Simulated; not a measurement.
# Preparing AlN (P6_3mc) as a host crystal, part 2 of 2

Aim: the runs on the perfect crystal AlN (P6_3mc) that a defect calculation needs first.

Plane-wave PAW DFT, LDA; relaxation of the defect-free supercell from its symmetric sites (the session's first sound run).

So far: Starting point; Defect free supercell relaxed from its symmetric sites.

### Step 3. Defect free supercell relaxed from displaced atoms

This step: plane-wave PAW DFT, LDA; relaxation of the defect-free supercell from random displacements, a test of the host's stability.

pristine.rattled/input.yaml

```yaml
crystal:
  lattice:
    - [9.2663134226, 0.0, 0.0]
    - [-4.6331567113, 8.0248628234, 0.0]
    - [0.0, 0.0, 9.8865429035]
  atoms:
    - { symbol: Al, position: [0.2222222222, 0.1111111111, 0.2485037748] }
    - { symbol: Al, position: [0.1111111111, 0.2222222222, 0.4985037748] }
    - { symbol: "N", position: [0.1111111111, 0.2222222222, 0.1894962252] }
    - { symbol: "N", position: [0.2222222222, 0.1111111111, 0.4394962252] }
    - { symbol: Al, position: [0.2222222222, 0.1111111111, 0.7485037748] }
    - { symbol: Al, position: [0.1111111111, 0.2222222222, 0.9985037748] }
    - { symbol: "N", position: [0.1111111111, 0.2222222222, 0.6894962252] }
    - { symbol: "N", position: [0.2222222222, 0.1111111111, 0.9394962252] }
    - { symbol: Al, position: [0.2222222222, 0.4444444444, 0.2485037748] }
    - { symbol: Al, position: [0.1111111111, 0.5555555556, 0.4985037748] }
    - { symbol: "N", position: [0.1111111111, 0.5555555556, 0.1894962252] }
    - { symbol: "N", position: [0.2222222222, 0.4444444444, 0.4394962252] }
    - { symbol: Al, position: [0.2222222222, 0.4444444444, 0.7485037748] }
    - { symbol: Al, position: [0.1111111111, 0.5555555556, 0.9985037748] }
    - { symbol: "N", position: [0.1111111111, 0.5555555556, 0.6894962252] }
    - { symbol: "N", position: [0.2222222222, 0.4444444444, 0.9394962252] }
    - { symbol: Al, position: [0.2222222222, 0.7777777778, 0.2485037748] }
    - { symbol: Al, position: [0.1111111111, 0.8888888889, 0.4985037748] }
    - { symbol: "N", position: [0.1111111111, 0.8888888889, 0.1894962252] }
    - { symbol: "N", position: [0.2222222222, 0.7777777778, 0.4394962252] }
    - { symbol: Al, position: [0.2222222222, 0.7777777778, 0.7485037748] }
    - { symbol: Al, position: [0.1111111111, 0.8888888889, 0.9985037748] }
    - { symbol: "N", position: [0.1111111111, 0.8888888889, 0.6894962252] }
    - { symbol: "N", position: [0.2222222222, 0.7777777778, 0.9394962252] }
    - { symbol: Al, position: [0.5555555556, 0.1111111111, 0.2485037748] }
    - { symbol: Al, position: [0.4444444444, 0.2222222222, 0.4985037748] }
    - { symbol: "N", position: [0.4444444444, 0.2222222222, 0.1894962252] }
    - { symbol: "N", position: [0.5555555556, 0.1111111111, 0.4394962252] }
    - { symbol: Al, position: [0.5555555556, 0.1111111111, 0.7485037748] }
    - { symbol: Al, position: [0.4444444444, 0.2222222222, 0.9985037748] }
    - { symbol: "N", position: [0.4444444444, 0.2222222222, 0.6894962252] }
    - { symbol: "N", position: [0.5555555556, 0.1111111111, 0.9394962252] }
    - { symbol: Al, position: [0.5555555556, 0.4444444444, 0.2485037748] }
    - { symbol: Al, position: [0.4444444444, 0.5555555556, 0.4985037748] }
    - { symbol: "N", position: [0.4444444444, 0.5555555556, 0.1894962252] }
    - { symbol: "N", position: [0.5555555556, 0.4444444444, 0.4394962252] }
    - { symbol: Al, position: [0.5555555556, 0.4444444444, 0.7485037748] }
    - { symbol: Al, position: [0.4444444444, 0.5555555556, 0.9985037748] }
    - { symbol: "N", position: [0.4444444444, 0.5555555556, 0.6894962252] }
    - { symbol: "N", position: [0.5555555556, 0.4444444444, 0.9394962252] }
    - { symbol: Al, position: [0.5555555556, 0.7777777778, 0.2485037748] }
    - { symbol: Al, position: [0.4444444444, 0.8888888889, 0.4985037748] }
    - { symbol: "N", position: [0.4444444444, 0.8888888889, 0.1894962252] }
    - { symbol: "N", position: [0.5555555556, 0.7777777778, 0.4394962252] }
    - { symbol: Al, position: [0.5555555556, 0.7777777778, 0.7485037748] }
    - { symbol: Al, position: [0.4444444444, 0.8888888889, 0.9985037748] }
    - { symbol: "N", position: [0.4444444444, 0.8888888889, 0.6894962252] }
    - { symbol: "N", position: [0.5555555556, 0.7777777778, 0.9394962252] }
    - { symbol: Al, position: [0.8888888889, 0.1111111111, 0.2485037748] }
    - { symbol: Al, position: [0.7777777778, 0.2222222222, 0.4985037748] }
    - { symbol: "N", position: [0.7777777778, 0.2222222222, 0.1894962252] }
    - { symbol: "N", position: [0.8888888889, 0.1111111111, 0.4394962252] }
    - { symbol: Al, position: [0.8888888889, 0.1111111111, 0.7485037748] }
    - { symbol: Al, position: [0.7777777778, 0.2222222222, 0.9985037748] }
    - { symbol: "N", position: [0.7777777778, 0.2222222222, 0.6894962252] }
    - { symbol: "N", position: [0.8888888889, 0.1111111111, 0.9394962252] }
    - { symbol: Al, position: [0.8888888889, 0.4444444444, 0.2485037748] }
    - { symbol: Al, position: [0.7777777778, 0.5555555556, 0.4985037748] }
    - { symbol: "N", position: [0.7777777778, 0.5555555556, 0.1894962252] }
    - { symbol: "N", position: [0.8888888889, 0.4444444444, 0.4394962252] }
    - { symbol: Al, position: [0.8888888889, 0.4444444444, 0.7485037748] }
    - { symbol: Al, position: [0.7777777778, 0.5555555556, 0.9985037748] }
    - { symbol: "N", position: [0.7777777778, 0.5555555556, 0.6894962252] }
    - { symbol: "N", position: [0.8888888889, 0.4444444444, 0.9394962252] }
    - { symbol: Al, position: [0.8888888889, 0.7777777778, 0.2485037748] }
    - { symbol: Al, position: [0.7777777778, 0.8888888889, 0.4985037748] }
    - { symbol: "N", position: [0.7777777778, 0.8888888889, 0.1894962252] }
    - { symbol: "N", position: [0.8888888889, 0.7777777778, 0.4394962252] }
    - { symbol: Al, position: [0.8888888889, 0.7777777778, 0.7485037748] }
    - { symbol: Al, position: [0.7777777778, 0.8888888889, 0.9985037748] }
    - { symbol: "N", position: [0.7777777778, 0.8888888889, 0.6894962252] }
    - { symbol: "N", position: [0.8888888889, 0.7777777778, 0.9394962252] }
basis:
  ecutwfc: 420
  xc_grid: 2
hamiltonian:
  xc: lda
kpoints:
  mp_grid: { grid: [1, 1, 1] }
scf:
  occupations: { method: fermi_dirac, width: 0.01 }
  max_iter: 80
output:
  forces: true
relax:
  f_tol: 0.01
  max_steps: 120
  random_displacement: { amplitude: 0.08, seed: 57 }
checkpoint:
  write: "../pristine.rattled.run"
  compress: false
  write_wavefunctions: false
  write_every: 100000
```

Started as:

```bash
$ dft run input.yaml --threads 4 --pin off --max-ram 7536MiB --backend cpu --events-out ev --progress --plain --runs-dir out
```

Numbers of over 12 decimals in the logs are rounded to 6 here.

Log:

```text
[...]
Crystal: 72 atoms, lattice volume = 735.172 Å³
Basis set: ecut = 420 eV, 14445 PW (Γ), exchange–correlation on 128×128×144 points (8 copies of the dense FFT grid, shifted against one another)
Bands: 216, of which v1, the nominal top of the filled ones, is band 144 counted from 1 (143 counted from 0)
Symmetry: 1 space group operations
k-points: 1
[...]
SCF iter   1: F=—  HF=-32026.414696 eV  |F-HF|=—  |Δ(HF+E_count)|=         —  Δρ=6.54e-3  dr2=3.11e-1  ethr=1.77e-3  ⟨swp⟩=6.0  Hψ=994  notcnv=0  defer=26
[...]
SCF iter   6: F=-32026.299510 eV  HF=-32026.299510 eV  |F-HF|=3.41e-7  |Δ(HF+E_count)|=   1.47e-5  Δρ=1.20e-5  dr2=8.35e-7  ethr=8.68e-10  ⟨swp⟩=3.0  Hψ=632  notcnv=0
SCF 1 converged in 6 iterations: F = -32026.299510 eV  dr2 = 8.35e-7
[...]
relax step   1: F+E_penalty+E_count = -32026.29950976 eV  Δ(F+E_penalty+E_count) = +0.000e0 eV  max|allowed force component| = 3.126e0 eV/Å  Δτ_max = 0.0000 Å  (6 SCF iters, dr2 threshold 2.50e-6 eV, accepted)
[...]
relax step   2: F+E_penalty+E_count = -32029.82131008 eV  Δ(F+E_penalty+E_count) = -3.522e0 eV  max|allowed force component| = 1.749e0 eV/Å  Δτ_max = 0.0772 Å  (6 SCF iters, dr2 threshold 1.00e-4 eV, accepted)
relax step   3: F+E_penalty+E_count = -32031.48478018 eV  Δ(F+E_penalty+E_count) = -1.663e0 eV  max|allowed force component| = 1.885e-2 eV/Å  Δτ_max = 0.0634 Å  (6 SCF iters, dr2 threshold 1.00e-4 eV, accepted)
relax step   4: F+E_penalty+E_count = -32031.48478436 eV  Δ(F+E_penalty+E_count) = -4.184e-6 eV  max|allowed force component| = 1.896e-2 eV/Å  Δτ_max = 0.0000 Å  (4 SCF iters, accepted)
SCF iter   1: F=—  HF=-32031.484326 eV  |F-HF|=—  |Δ(HF+E_count)|=         —  Δρ=1.17e-4  dr2=1.08e-4  ethr=9.38e-7  ⟨swp⟩=3.0  Hψ=404  notcnv=0  defer=63
[...]
SCF iter   5: F=-32031.484950 eV  HF=-32031.484950 eV  |F-HF|=6.71e-9  |Δ(HF+E_count)|=   1.84e-8  Δρ=1.13e-6  dr2=9.04e-9  ethr=3.47e-11  ⟨swp⟩=3.0  Hψ=508  notcnv=0
SCF 5 converged in 5 iterations: F = -32031.484950 eV  dr2 = 9.04e-9
relax step   5: F+E_penalty+E_count = -32031.48495049 eV  Δ(F+E_penalty+E_count) = -1.661e-4 eV  max|allowed force component| = 2.822e-4 eV/Å  Δτ_max = 0.0014 Å  (5 SCF iters, accepted)
SCF converged after 5 iterations
Free energy (F): -32031.484950 eV
[...]
Internal energy: -32031.484950 eV  (E = F + TS)
E sigma→0 (E₀):  -32031.484950 eV
Fermi energy:    9.361045 eV
[...]
--- Forces (eV/Å), atoms counted from 1 ---
  atom   1  Al     0.00006087     0.00006271     0.00006065
  atom   2  Al     0.00001452    -0.00006390     0.00000430
  atom   3  N      0.00007502    -0.00007796     0.00003558
  atom   4  N      0.00001038     0.00006851    -0.00000351
  atom   5  Al    -0.00006661    -0.00010113    -0.00021728
  atom   6  Al    -0.00008046    -0.00003497    -0.00000382
  atom   7  N      0.00010139     0.00001986    -0.00002095
  atom   8  N      0.00002700    -0.00000555    -0.00000848
  atom   9  Al     0.00002121     0.00001511    -0.00008869
  atom  10  Al    -0.00004418     0.00006657     0.00007289
  atom  11  N     -0.00003228    -0.00000402     0.00006740
  atom  12  N      0.00001761    -0.00003913    -0.00017136
  atom  13  Al    -0.00016798     0.00006372     0.00005097
  atom  14  Al     0.00007061    -0.00008526    -0.00005830
  atom  15  N     -0.00000146    -0.00009627    -0.00000047
  atom  16  N     -0.00008506    -0.00005339     0.00016394
  atom  17  Al     0.00003313    -0.00009583     0.00001805
  atom  18  Al     0.00001142    -0.00000768     0.00016121
  atom  19  N      0.00004253     0.00007357    -0.00006957
  atom  20  N     -0.00003672    -0.00000010    -0.00001812
  atom  21  Al    -0.00000527    -0.00009324    -0.00008797
  atom  22  Al     0.00013231    -0.00003672    -0.00010363
  atom  23  N     -0.00009866     0.00001437     0.00005424
  atom  24  N     -0.00015964    -0.00000462     0.00006420
  atom  25  Al     0.00008461    -0.00007225    -0.00008055
  atom  26  Al     0.00017691    -0.00005553    -0.00011521
  atom  27  N      0.00011919    -0.00000044     0.00003283
  atom  28  N      0.00004528     0.00010898    -0.00005909
  atom  29  Al     0.00000692    -0.00014622     0.00020384
  atom  30  Al     0.00017416    -0.00001712    -0.00003568
  atom  31  N      0.00012168     0.00013405    -0.00005730
  atom  32  N     -0.00004391     0.00006212     0.00010486
  atom  33  Al    -0.00001658     0.00005564     0.00009317
  atom  34  Al    -0.00005753     0.00003454     0.00005379
  atom  35  N      0.00001847     0.00004441     0.00005576
  atom  36  N      0.00001816     0.00002107     0.00002799
  atom  37  Al     0.00012316     0.00008557     0.00004080
  atom  38  Al    -0.00002553    -0.00005565    -0.00005233
  atom  39  N      0.00000736    -0.00011456    -0.00000824
  atom  40  N      0.00006310     0.00000659    -0.00007386
  atom  41  Al    -0.00003581    -0.00007765     0.00003748
  atom  42  Al    -0.00008217     0.00000395    -0.00010648
  atom  43  N     -0.00011439    -0.00006641    -0.00003973
  atom  44  N     -0.00015649    -0.00003465    -0.00006854
  atom  45  Al    -0.00000993     0.00003771    -0.00001341
  atom  46  Al    -0.00000135    -0.00005557     0.00007039
  atom  47  N      0.00004257     0.00007702    -0.00006678
  atom  48  N     -0.00003991     0.00000133    -0.00009912
  atom  49  Al    -0.00007598     0.00006368     0.00010194
  atom  50  Al    -0.00006189    -0.00000615     0.00009900
  atom  51  N     -0.00001759    -0.00002183    -0.00005695
  atom  52  N      0.00001065     0.00008452    -0.00002660
  atom  53  Al     0.00000887     0.00008272     0.00002431
  atom  54  Al    -0.00004493     0.00000601     0.00001068
  atom  55  N      0.00011211    -0.00013599    -0.00005826
  atom  56  N      0.00014355    -0.00003461    -0.00010827
  atom  57  Al     0.00007036     0.00009855    -0.00004832
  atom  58  Al     0.00000405     0.00021363     0.00009877
  atom  59  N     -0.00003015    -0.00003221    -0.00005415
  atom  60  N     -0.00000126    -0.00004728     0.00003042
  atom  61  Al     0.00000431     0.00019032    -0.00010533
  atom  62  Al    -0.00006242    -0.00007681     0.00008741
  atom  63  N      0.00000196     0.00005206     0.00007166
  atom  64  N     -0.00008022    -0.00003122    -0.00010138
  atom  65  Al    -0.00000639     0.00001944     0.00001817
  atom  66  Al     0.00012548    -0.00000680     0.00021509
  atom  67  N     -0.00002607    -0.00009865    -0.00012685
  atom  68  N     -0.00001866     0.00005007    -0.00013625
  atom  69  Al     0.00007254     0.00009241     0.00002390
  atom  70  Al    -0.00028221    -0.00003777     0.00019724
  atom  71  N     -0.00012404    -0.00002370     0.00008162
  atom  72  N      0.00001786     0.00003349     0.00001558
  max |Σ_I F_I| component: 4.51e-6 eV/Å
--- Relaxed structure (5 steps of the walk, 5 accepted, 0 SCFs on fresh bases) ---
  F+E_penalty+E_count = -32031.48495049 eV   max|allowed force component| = 2.822e-4 eV/Å
  atoms:
    - { symbol: Al, position: [0.221855, 0.110755, 0.248965] }
    - { symbol: Al, position: [0.110745, 0.221867, 0.498966] }
    - { symbol: N, position: [0.110747, 0.221870, 0.190549] }
    - { symbol: N, position: [0.221855, 0.110754, 0.440548] }
    - { symbol: Al, position: [0.221855, 0.110755, 0.748968] }
    - { symbol: Al, position: [0.110748, 0.221870, 0.998965] }
    - { symbol: N, position: [0.110745, 0.221867, 0.690550] }
    - { symbol: N, position: [0.221856, 0.110756, 0.940550] }
    - { symbol: Al, position: [0.221858, 0.444091, 0.248968] }
    - { symbol: Al, position: [0.110747, 0.555201, 0.498966] }
    - { symbol: N, position: [0.110748, 0.555202, 0.190549] }
    - { symbol: N, position: [0.221858, 0.444090, 0.440551] }
    - { symbol: Al, position: [0.221859, 0.444090, 0.748964] }
    - { symbol: Al, position: [0.110749, 0.555203, 0.998966] }
    - { symbol: N, position: [0.110747, 0.555202, 0.690550] }
    - { symbol: N, position: [0.221860, 0.444092, 0.940547] }
    - { symbol: Al, position: [0.221860, 0.777424, 0.248966] }
    - { symbol: Al, position: [0.110746, 0.888532, 0.498965] }
    - { symbol: N, position: [0.110745, 0.888533, 0.190550] }
    - { symbol: N, position: [0.221859, 0.777423, 0.440549] }
    - { symbol: Al, position: [0.221859, 0.777424, 0.748967] }
    - { symbol: Al, position: [0.110746, 0.888534, 0.998967] }
    - { symbol: N, position: [0.110747, 0.888533, 0.690548] }
    - { symbol: N, position: [0.221861, 0.777425, 0.940550] }
    - { symbol: Al, position: [0.555190, 0.110757, 0.248968] }
    - { symbol: Al, position: [0.444076, 0.221866, 0.498967] }
    - { symbol: N, position: [0.444077, 0.221866, 0.190549] }
    - { symbol: N, position: [0.555189, 0.110755, 0.440551] }
    - { symbol: Al, position: [0.555191, 0.110757, 0.748964] }
    - { symbol: Al, position: [0.444078, 0.221867, 0.998966] }
    - { symbol: N, position: [0.444076, 0.221866, 0.690550] }
    - { symbol: N, position: [0.555191, 0.110758, 0.940547] }
    - { symbol: Al, position: [0.555190, 0.444088, 0.248964] }
    - { symbol: Al, position: [0.444081, 0.555201, 0.498965] }
    - { symbol: N, position: [0.444080, 0.555201, 0.190549] }
    - { symbol: N, position: [0.555189, 0.444087, 0.440548] }
    - { symbol: Al, position: [0.555189, 0.444088, 0.748966] }
    - { symbol: Al, position: [0.444082, 0.555203, 0.998966] }
    - { symbol: N, position: [0.444081, 0.555202, 0.690549] }
    - { symbol: N, position: [0.555191, 0.444090, 0.940550] }
    - { symbol: Al, position: [0.555193, 0.777425, 0.248965] }
    - { symbol: Al, position: [0.444081, 0.888533, 0.498967] }
    - { symbol: N, position: [0.444082, 0.888536, 0.190549] }
    - { symbol: N, position: [0.555192, 0.777423, 0.440549] }
    - { symbol: Al, position: [0.555193, 0.777423, 0.748966] }
    - { symbol: Al, position: [0.444083, 0.888537, 0.998965] }
    - { symbol: N, position: [0.444081, 0.888534, 0.690550] }
    - { symbol: N, position: [0.555194, 0.777425, 0.940550] }
    - { symbol: Al, position: [0.888525, 0.110756, 0.248965] }
    - { symbol: Al, position: [0.777413, 0.221867, 0.498965] }
    - { symbol: N, position: [0.777412, 0.221867, 0.190550] }
    - { symbol: N, position: [0.888524, 0.110755, 0.440548] }
    - { symbol: Al, position: [0.888523, 0.110755, 0.748966] }
    - { symbol: Al, position: [0.777413, 0.221868, 0.998966] }
    - { symbol: N, position: [0.777413, 0.221868, 0.690549] }
    - { symbol: N, position: [0.888524, 0.110758, 0.940550] }
    - { symbol: Al, position: [0.888524, 0.444089, 0.248965] }
    - { symbol: Al, position: [0.777411, 0.555196, 0.498965] }
    - { symbol: N, position: [0.777413, 0.555200, 0.190549] }
    - { symbol: N, position: [0.888525, 0.444089, 0.440548] }
    - { symbol: Al, position: [0.888525, 0.444088, 0.748967] }
    - { symbol: Al, position: [0.777414, 0.555201, 0.998965] }
    - { symbol: N, position: [0.777411, 0.555197, 0.690549] }
    - { symbol: N, position: [0.888526, 0.444090, 0.940551] }
    - { symbol: Al, position: [0.888524, 0.777421, 0.248967] }
    - { symbol: Al, position: [0.777413, 0.888533, 0.498964] }
    - { symbol: N, position: [0.777416, 0.888535, 0.190549] }
    - { symbol: N, position: [0.888523, 0.777419, 0.440550] }
    - { symbol: Al, position: [0.888524, 0.777420, 0.748963] }
    - { symbol: Al, position: [0.777418, 0.888535, 0.998965] }
    - { symbol: N, position: [0.777415, 0.888534, 0.690548] }
    - { symbol: N, position: [0.888525, 0.777422, 0.940547] }
```

Wall time 4.5 s (4 threads of AMD EPYC 9R45, shared host); peak memory 0.82 GiB.

Relaxation path:

| step | energy less that of the first step (eV) | largest force component (eV/Å) |
| --- | --- | --- |
| 1 | 0.0000 | 3.1257 |
| 2 | -3.5218 | 1.7487 |
| 3 | -5.1853 | 0.0189 |
| 4 | -5.1853 | 0.0190 |
| 5 | -5.1854 | 0.0003 |

The relaxation ends 72 meV an atom lower than the displaced start, with a largest force component of 2.8e-4 eV/Å.

### Step 4. What came out

- supercell relaxed in its symmetry less the displaced and relaxed one: 0.000 eV

In words: The energy fell by 5.185 eV from the randomly displaced start; the atoms end within 0.005 Å of the sites as typed, once the mean shift is taken out. The displaced cell ends within 0.01 eV of the symmetric one relaxed in its symmetry, so no lower structure shows in this supercell. All at zero temperature.

[Logs are printed without paths, hosts, clocks, repeated set-up lines and the standing remarks that a program may print on its own settings, such as how far it seeks lower states.]

[Hosts, paths, dates, database ids (printed as entryN), source tags and the programs' standing remarks are cut or masked in the printed files.]

[Runs of the host that timed out are not shown.]

[For some hosts the program warned that the k-mesh of the response run may be too coarse for force constants and the static dielectric constant; such warnings are not always shown.]
